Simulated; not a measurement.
# Σ5 (001) twist boundary in Ge (77 atoms): cheaper and dearer calculations compared, part 3 of 3

One fixed geometry of Σ5 (001) twist boundary in Ge (77 atoms) is solved on a ladder of settings. A setting counts as converged where the r.m.s. difference of forces stays under 1 % of the r.m.s. force.

Kohn-Sham DFT, PBE, PAW (set soft_2), plane waves.

The cell: 77 Ge. The host structure and its lattice constant were typed by rule, without a check against the phase diagram.

So far. Step 9 (Functional revPBE): Forces differ from the reference by 15 meV/Å r.m.s., 4.5 % of their size; the pressure by +1.2 GPa. Step 10 (Dispersion D3(BJ)+ATM): Forces differ from the reference by 23 meV/Å r.m.s., 6.8 % of their size; the pressure by -1.8 GPa.

**11. Other settings**

Changed here: hamiltonian.pseudopotentials.kind = "paw", hamiltonian.pseudopotentials.source = "jth" and scf.convergence.dr2_threshold = 1e-05.

This step: Kohn-Sham DFT, PBE, PAW (jth set), plane waves.

The input, input.yaml:

```yaml
crystal:
  lattice:
    - [8.94608, 0.0, 0.0]
    - [0.0, 8.94608, 0.0]
    - [0.0, 0.0, 22.5646]
  atoms:
    [... the 77 atom lines of step 2 ...]
kpoints:
  mp_grid: { grid: [2, 2, 1] }
hamiltonian:
  xc: pbe
  pseudopotentials: { kind: paw, source: jth }
scf:
  occupations: { method: gaussian, width: 0.05 }
  convergence: { dr2_threshold: 1.0e-05 }
output:
  forces: true
  stress: true
  populations: intrinsic
  dos:
    method: { smearing: { sigma: 0.08 } }
    de: 0.1
    projected:
      site_lists:
        Ge: [Ge]
        lower_grain: [0, 1, 2, 3, 4, 5, 6, 7, 8, 9, 10, 11, 12, 13, 14, 15, 16, 17, 18, 19, 20, 21, 22, 23, 24, 25, 26, 27, 28, 29, 30, 31, 32, 33, 34, 35, 36, 37, 38, 39]
        upper_grain: [40, 41, 42, 43, 44, 45, 46, 47, 48, 49, 50, 51, 52, 53, 54, 55, 56, 57, 58, 59, 60, 61, 62, 63, 64, 65, 66, 67, 68, 69, 70, 71, 72, 73, 74, 75, 76]
  eigenvalues: true
```

On the command line:

```
dft run input.yaml --threads 8 --pin off --max-ram 15872MiB --backend cpu --events-out ev --progress --plain --runs-dir out
```

Numbers of over 12 decimals in the logs are rounded to 6 here.

What it wrote:

```text
Warning: <dir> the checks of this Ge dataset prove no rule for summing its radial tables, as where they were carried onto another mesh than they were made on, and Gregory's rule is taken, under which a leading mesh point left out moves its sums only by what lay on the interval it spanned. [...]
Warning: scf.convergence.dr2_threshold = 1e-5 eV is looser than this run's default, which is 1e-7 eV or tighter. The error in the forces grows as the threshold's square root, so leave the key out unless less accurate forces are enough
Warning: output.stress: scf.convergence.dr2_threshold = 1e-5 eV is looser than the 7.7e-9 eV advised for a printed stress (1e-10 eV for each atom of the cell: 77). What an SCF threshold leaves in a stress goes as its square root, and in the free energy as the threshold itself, and one threshold admits the most on a small cell: [...]
Engine: dft, x86_64-unknown-linux-gnu
Pseudopotentials: kind: paw
Pseudopotential: Ge, paw, valence charge 14, recommended cutoff 1080 eV (normal), Ge.paw
[... 5 lines on functional and potentials left out ...]
Crystal: 77 atoms, lattice volume = 1805.898 Å³
Basis set: ecut = 1080 eV, 145349 PW (Γ), exchange–correlation on 192×192×486 points (8 copies of the dense FFT grid, shifted against one another)
Bands: 647, of which v1, the nominal top of the filled ones, is band 539 counted from 1 (538 counted from 0)
Symmetry: 1 space group operations
Space group: P1 (ITA 1), of the structure as read, at distance tolerance 1.2e-4 Å
k-points: 4
[... 3 lines on functional and potentials left out ...]
Initial density: superposition of atomic densities (chi_scale 0.1, normalization cell)
Initial wavefunctions: pseudopotential atomic-orbital guess
Functional: x = pbe(κ = 0.804, μ = 0.219515), c = pbe(β = 0.066725)
SCF iter   1: F=—  HF=-330547.659236 eV  |F-HF|=—  |Δ(HF+E_count)|=         —  Δρ=3.02e-2  dr2=1.66e1  ethr=1.00e-1  ⟨swp⟩=5.0  Hψ=15221  notcnv=0
preconditioner: auto → LDOS  [insulator: Δε(μ)=0.071 eV  Ē_g=22.339 eV  σ=0.050 eV  W_gap=0.68  n_scr=484 (ndim 8)  ℏωp=28.7 eV  f_vac=0.022  D(μ)=10.73/eV (n_scr^D=38)  ε∞_Penn≈2.6  β→1.0]
iter 2 solved again at ethr=1.51e-4 eV; its pass at ethr=1.54e-3 eV (dr2=1.63e0 eV) is discarded
SCF iter   2: F=—  HF=-330553.617503 eV  |F-HF|=—  |Δ(HF+E_count)|=    5.96e0  Δρ=6.97e-3  dr2=1.63e0  ethr=1.51e-4  ⟨swp⟩=10.2  Hψ=22191  notcnv=0  defer=24
SCF iter   3: F=—  HF=-330553.426730 eV  |F-HF|=—  |Δ(HF+E_count)|=   1.91e-1  Δρ=5.55e-3  dr2=5.75e-1  ethr=1.51e-4  ⟨swp⟩=7.8  Hψ=13374  notcnv=0  defer=21
SCF iter   4: F=—  HF=-330552.683507 eV  |F-HF|=—  |Δ(HF+E_count)|=   7.43e-1  Δρ=6.30e-4  dr2=1.15e-2  ethr=5.33e-5  ⟨swp⟩=5.8  Hψ=11567  notcnv=0  defer=11
SCF iter   5: F=—  HF=-330552.687949 eV  |F-HF|=—  |Δ(HF+E_count)|=   4.44e-3  Δρ=2.39e-4  dr2=2.55e-3  ethr=1.07e-6  ⟨swp⟩=5.0  Hψ=11650  notcnv=0  defer=13
SCF iter   6: F=—  HF=-330552.688222 eV  |F-HF|=—  |Δ(HF+E_count)|=   2.73e-4  Δρ=9.14e-5  dr2=4.84e-4  ethr=2.37e-7  ⟨swp⟩=4.8  Hψ=9313  notcnv=0  defer=4
SCF iter   7: F=—  HF=-330552.688219 eV  |F-HF|=—  |Δ(HF+E_count)|=   3.26e-6  Δρ=3.91e-5  dr2=8.41e-5  ethr=4.49e-8  ⟨swp⟩=4.8  Hψ=9725  notcnv=0  defer=4
SCF iter   8: F=—  HF=-330552.688227 eV  |F-HF|=—  |Δ(HF+E_count)|=   7.79e-6  Δρ=1.98e-5  dr2=2.21e-5  ethr=7.80e-9  ⟨swp⟩=4.8  Hψ=9517  notcnv=0  defer=4
```

Wall time 7.8 min (8 threads of Intel Xeon Platinum 8488C (Sapphire Rapids), shared host); peak memory 15 GiB.

Residual by cycle:

cycle, log10 residual and a bar from the least value:
```
        1        1.2 ##############################
        2        0.2 #########################
        3       -0.2 #######################
        4       -1.9 ##############
        5       -2.6 ###########
        6       -3.3 #######
        7       -4.1 ###
        8       -4.7
```

The run was cut off at its time limit.

After 8 cycles the residual stands at 2.2e-5.

The session had allowed this step about 7.8 min.

Runs without a result: hamiltonian.pseudopotentials.kind = "paw", hamiltonian.pseudopotentials.source = "jth" and scf.convergence.dr2_threshold = 1e-05 (cut at the time limit).

**12. What each setting buys**

Each row is set against the plane-wave reference (Kohn-Sham DFT, PBE, PAW (set soft_2), plane waves; r.m.s. force component 0.341 eV/Å). Energies are set beside the reference only for runs with its functional, potentials and electron count. The program adds a Pulay correction for the finite basis to its stress, so pressure follows the cutoff otherwise than in a code without one. Times are for 8 threads of Intel Xeon Platinum 8488C (Sapphire Rapids), shared host. The reference's time includes the DOS and grids, which some other runs skip.

```
                       run  Δ force, r.m.s. (meV/Å)  share of r.m.s. force (%)  Δ energy (meV/atom)  Δ pressure (GPa)  cycles     time  host memory (GiB)
                 reference                        -                          -                    -                 -      11     97 s                 11
             cutoff 350 eV                    0.819                       0.24                 9.06            0.0328      11     70 s                 11
functional r2SCAN (500 eV)                     62.1                       18.2                    -             -2.71      11  2.7 min                 11
             cutoff 500 eV                     0.05                     0.0147               -0.953            4.0e-4      11    2 min                 13
     support functions low                    0.241                     0.0707                -1.31            0.0026      15  2.5 min                3.8
             Γ point alone                     81.8                       24.0                 5.62             0.865      12     17 s                3.0
  support functions medium                    0.224                     0.0657                -1.31            0.0029      17  2.6 min                3.8
         functional revPBE                     15.4                       4.52                    -              1.24      11     85 s                 12
     dispersion D3(BJ)+ATM                     23.2                       6.82                    -             -1.79      11     78 s                 12
```

**13. The reference in detail**

With the settings judged, the reference run is read for its physics.

Neighbours are counted within 2.83 Å (Ge-Ge).

Length of the force by element and coordination:

```
element  coordination  atoms  mean length of the force (eV/Å)  spread   least   most
     Ge           all     77                            0.419   0.416  0.0398   1.76
     Ge             2      4                             1.60  0.0975    1.51   1.76
     Ge             3     10                             1.03   0.226    0.75   1.47
     Ge             4     63                            0.248   0.164  0.0398  0.863
```

The mean of these charges, 0.024 e, is only the charge that the projection spills.

Löwdin charges by element and coordination (they lack the spilled electrons, 0.024 e an atom on average):

```
element  coordination  atoms  mean charge (e)  spread    least    most
     Ge           all     77           0.0235    0.02  -0.0439    0.07
     Ge             2      4          -0.0106  0.0267  -0.0439  0.0307
     Ge             3     10           0.0042  0.0272  -0.0323  0.0576
     Ge             4     63           0.0288  0.0129   0.0046    0.07
```

By region:

```
     region  atoms  mean length of the force (eV/Å)
lower grain     40                            0.402
upper grain     37                            0.438
```

States in the cell by windows of 1 eV, zero at the Fermi level; the larger projections on atomic orbitals stand beside the total:

```
from (eV)  to (eV)  total  Ge p  lower grain  upper grain  Ge s
      -10       -9   15.5   4.6          7.7          7.8  10.8
       -9       -8   19.8   7.0         10.7          9.1  12.7
       -8       -7   23.2  10.5         11.9         11.2  12.6
       -7       -6   21.6   9.9         11.0         10.5  11.6
       -6       -5    9.9   4.9          5.2          4.6   4.9
       -5       -4   13.7  10.5          7.1          6.5   3.0
       -4       -3   44.1  39.9         22.6         21.2   3.9
       -3       -2   47.6  44.9         24.5         22.8   2.3
       -2       -1   36.4  34.1         19.1         17.0   2.0
       -1        0   22.4  20.0         11.6         10.5   2.1
        0        1   23.9  18.7         10.9         12.3   4.4
        1        2   29.0  20.0         14.8         12.4   7.2
        2        3   45.9  30.7         22.3         19.5  11.0
        3        4   39.5  28.5         17.4         17.3   6.1
        4        5   51.7  37.9         22.4         19.9   4.4
```

The curve was stored every 0.10 eV, coarse against its broadening of 0.08 eV, so these counts are rough.

Between -25 and -10 eV lie 823 more states.

The levels nearest the highest filled one (over half full), pooled over k-points and spins:

```
level less the highest filled one (eV)  occupation
                               -0.0929        2.00
                               -0.0874        1.99
                               -0.0666        1.97
                               -0.0491        1.91
                                -0.008        1.40
                                     0        1.24
                                0.0179       0.837
                                0.0287       0.608
                                0.0834        0.04
                                 0.105       0.008
                                 0.125       0.001
                                 0.146           0
```

Planar average of the electrostatic potential energy along the normal, with the Fermi level as zero, after a running mean with a triangular window 4 Å wide at its base:

```
height (Å)  potential energy (eV)
       0.0                  -3.17
       0.7                  -3.62
       1.3                  -3.92
       2.0                  -4.09
       2.5                  -4.13
       3.2                  -4.18
       3.8                  -4.16
       4.5                  -4.20
       5.1                  -4.16
       5.8                  -4.20
       6.3                  -4.15
       7.1                  -4.17
       7.8                  -4.08
       8.3                  -4.02
       9.0                  -3.69
       9.6                  -3.19
      10.3                  -2.34
      10.9                  -1.75
      11.6                  -1.75
      12.1                  -2.21
      12.8                  -3.18
      13.4                  -3.73
      14.1                  -4.12
      14.7                  -4.18
      15.4                  -4.20
      16.1                  -4.20
      16.6                  -4.20
      17.3                  -4.21
      17.9                  -4.19
      18.6                  -4.15
      19.2                  -3.94
      19.9                  -3.57
      20.4                  -3.08
      21.2                  -2.73
      21.7                  -2.68
      22.4                  -3.05
```

Valence density in the ca plane at fractional y = 0.096, with atoms of Ge within 0.2 Å of it. It is the smooth field of the valence electrons, not physical close to the nuclei.

Ten steps, logarithmic in the rise over the least value, from '0' (0 e/Å³) to '9' (33 e/Å³), each cell a mean:
```
00011121110000000000000000001222211000000000
00111111100000000111000000001222110000000001
01121111000000000111100000111111100000000011
11111100000000001111100001222111000000001122
11111000000000111111000013563110000000012453
32110000000011232110000014895210000000014885
84100000000014774100000014785200000000014885
94100000000025995200000012332110000000012442
53100000000014774110000001111110000000001111
21110000000011232110000000001111100000000001
11111000000000111111000000000111111100000000
01111110000000001122100000000011122110000000
01112111000000001122110000000011122210000000
00111111100000000122111000000001122211000000
00011122110000000011111110000000111111100000
00000111110000000001123321000000001112211000
00000011111110000000137852100000000124542100
00000001123321000000138962100000000137973100
00000000137852100000125631100000000126862100
00000000149962100000012211000000000113431100
00000000136741000000000000000000000111111000
00000001112211000000000000000000011111000000
00000011111100000000000000000011111100000000
00001111110000000000000000000122211100000000
```
Columns run along c (16.0 Å, from fractional 0.15 to 0.85 of the cell), rows up along a (8.9 Å). Atoms in or near the plane, at fractional coordinates: Ge at (0.32, 0.18), Ge at (0.38, 0.68), Ge at (0.57, 0.75), Ge at (0.51, 0.27), Ge at (0.82, 0.74), Ge at (0.76, 0.24).

Electrostatic potential energy in the ca plane at fractional y = 0.096, with atoms of Ge within 0.2 Å of it. With pseudopotentials it is smooth inside the atoms' cores, unlike the true potential.

Ten even steps from '0' (-28 eV) to '9' (11 eV), each cell a mean:
```
99888765689999999988999999997533588899999998
98766777789999999877899999998533689999999998
98656788999999998766899999888766799999999888
88767899999999998767899987546788999999997656
77888999999998878888999973002689999999974113
25799999999985335899999961000489999999961000
02699999999962001689999962001589999999961000
01699999999851000589999985214789999999974113
03799999999962001689999998778888999999998667
57889999999985335889999999998888899999999998
88777899999998878877899999999877888899999999
98656889999999998755689999999887765689999999
98656788899999998633589999999988743468999999
98777766789999998754689999999998743368999999
99988755689999999877887789999999865678889999
99999866789999999998852247999999988876568999
99999988887789999999720015899999999851015899
99999999852247999999610004899999999730003799
99999999620015899999730026899999999730003799
99999999610004899999975468999999999862126899
99999999730015899999998889999999998887678999
99999998864358999999999999999999988889999999
99999887888889999999999999999888877789999999
99998865689999999999999999998655777889999999
```
Columns run along c (16.0 Å, from fractional 0.15 to 0.85 of the cell; values clipped at the 3rd and 97th percentile), rows up along a (8.9 Å). Atoms in or near the plane, at fractional coordinates: Ge at (0.32, 0.18), Ge at (0.38, 0.68), Ge at (0.57, 0.75), Ge at (0.51, 0.27), Ge at (0.82, 0.74), Ge at (0.76, 0.24).

Forces differ by site in this geometry: Ge atoms with 3 neighbours bear 1.0 eV/Å on average, against 0.25 eV/Å for those with 4. Löwdin charges run from -0.04 to +0.07 e, about a mean that is the spilled charge alone. Within 0.4 eV of the Fermi level the largest share is Ge p (84 % of the projected weight).

**14. Distances and neighbours**

These statistics describe the geometry on which the runs were made.

Density 5.14 g/cm³, 23.45 Å³ an atom.

Pair distribution function in bins of 0.1 Å:

```
r (Å)  total
 2.25   0.00
 2.35   0.94
 2.45  10.10
 2.55   0.68
 2.65   0.07
 2.75   0.00
 2.85   0.00
 2.95   0.00
 3.05   0.10
 3.15   0.10
 3.25   0.05
 3.35   0.13
 3.45   0.20
 3.55   0.12
 3.65   0.11
 3.75   0.28
 3.85   1.27
 3.95   7.20
 4.05   3.07
 4.15   0.37
 4.25   0.11
 4.35   0.28
 4.45   0.51
 4.55   1.68
 4.65   4.63
 4.75   1.79
 4.85   0.29
 4.95   0.32
 5.05   0.25
 5.15   0.24
 5.25   0.09
 5.35   0.20
 5.45   0.42
 5.55   0.72
 5.65   1.77
 5.75   0.47
 5.85   0.31
 5.95   0.44
 6.05   1.64
 6.15   2.63
 6.25   0.58
 6.35   0.30
 6.45   0.39
 6.55   0.27
```

Bonds by pair of elements; cutoffs follow the first minimum of g(r), held within bounds set by covalent radii, and pairs that aren't listed don't count as bonded:

```
pair A-B  cutoff (Å)  bonds  mean length (Å)  spread (Å)  shortest (Å)  B about A  A about B
   Ge-Ge        2.83    145             2.44       0.034          2.37       3.77       3.77
```

How many atoms have how many bonded neighbours:

```
element  mean  2   3   4
     Ge  3.77  4  10  63
```

Bond angles, per cent of each kind in bins of 5°:

```
angle (°)  Ge-Ge-Ge
    75–80       1.5
    80–85       0.2
    85–90       1.0
    90–95       1.0
   95–100       1.7
  100–105       2.9
  105–110      53.9
  110–115      32.8
  115–120       0.7
  120–125       0.2
  125–130       0.7
  130–135       0.7
  135–140       0.7
  140–145       0.2
  145–150       0.5
  150–155       0.2
  155–160       0.0
  160–165       0.0
  165–170       1.0
```

Bond angles (no mean is given where the spread exceeds 20°):

```
   angle  count  mean (°)  spread (°)
Ge-Ge-Ge    412       110         9.4
```

Bond length by coordination (bonds to H left out):

```
element  coordination  atoms  mean bond length (Å)
     Ge             2      4                  2.43
     Ge             3     10                  2.44
     Ge             4     63                  2.44
```

Rings of the network by King's shortest-path rule, up to 12 atoms, one path for each pair of neighbours; H, halogens, alkali and alkaline-earth atoms are left out, and the last column divides by all other atoms, bonded or not:

```
ring size (atoms)  rings  per network atom
                4      3             0.039
                6    106              1.38
                8     18             0.234
               10      9             0.117
```

The first maximum of g(r) stands at about 2.44 Å. By these cutoffs 82 % of Ge atoms have 4 bonded neighbours. The Ge-Ge-Ge angle averages 110° with a spread of 9°. Rings of 6 atoms are the most common (78 % of those counted); sizes run from 4 to 10.

The surroundings of Ge74, which has 3 bonded neighbours where the commonest count for Ge is 4, nearest first, numbered as they follow in the input and with coordinates relative to it.

```
atom      x      y      z  distance (Å)  bonds  Löwdin charge (e)     Fx     Fy  Fz (eV/Å)
Ge74   0.00   0.00   0.00          0.00      3               0.00  -0.54   0.40       0.35
Ge75   0.97   1.71  -1.32          2.37      4               0.00   0.40  -0.03      -0.11
 Ge5   1.58  -0.64   1.68          2.39      4               0.01  -0.09   0.13       0.09
Ge73  -0.78  -1.91  -1.29          2.43      4               0.05   0.24  -0.11       0.18
 Ge4  -0.38  -1.24   3.09          3.35      4               0.04   0.21  -0.23      -0.18
 Ge3  -2.25  -2.09   1.79          3.55      3              -0.03  -0.48   0.77      -0.44
Ge62   3.20  -1.92   0.27          3.74      4               0.02   0.06   0.08      -0.01
Ge70  -0.82   2.59  -2.67          3.81      4               0.03  -0.12   0.28       0.11
```

The column of bonds counts only the pairs Ge-Ge within 2.83 Å; other neighbours, such as metal atoms beside each other in a compound, aren't counted, and periodic images can show an atom twice.

**15. What came out**

```yaml
free_energy_per_atom: -4294.7367 eV/atom
density: 5.142 g/cm³
pressure: 4.695 GPa
r_m_s_force_component: 0.3411 eV/Å
wall_time_of_the_10_dft_runs: 23 min
```

**Reading.** Tightening the reference moves its forces by 0.015 % with a cutoff of 500 eV, within the tolerance. No finished run tests a denser k-mesh on its own, so convergence there is open, and in a cell without a clear gap sampling can be the largest error. Of the other numerical variants, support functions medium (0.066 %), support functions low (0.071 %) and cutoff 350 eV (0.24 %) stay within 1 % of the reference; Γ point alone (24 %) lies over 1 %. Among the changes of functional, dispersion, potentials or spin set against this reference, functional r2SCAN (500 eV) moves the forces most, by 62 meV/Å r.m.s. (18 %). At 77 atoms the fastest of the runs at a preset level, support functions low, takes roughly 1.6 times the time of plane waves (whose run also made extra analyses, so the like-for-like ratio is larger), in 15 SCF cycles against 11. Differences between support functions and plane waves include what basis error the plane-wave run still has.

5 levels are partly filled, by over 2 % (on the run's k-points): no clear gap opens at this level. Levels of broken or missing bonds inside a gap of the host would look the same. Forces differ by site in this geometry: Ge atoms with 3 neighbours bear 1.0 eV/Å on average, against 0.25 eV/Å for those with 4. By these cutoffs 82 % of Ge atoms have 4 bonded neighbours.

Caveats: The geometry was minimised with a classical potential and isn't relaxed at this level: its force components are 0.34 eV/Å r.m.s. The pressure of 4.7 GPa says that the cell would expand at this level of theory.

[Logs are printed without paths, hosts, clocks, repeated set-up lines and the standing remarks that a program may print on its own settings, such as how far it seeks lower states.]

[Hosts, paths, dates, database ids (printed as entryN), source tags and the programs' standing remarks are cut or masked in the printed files.]
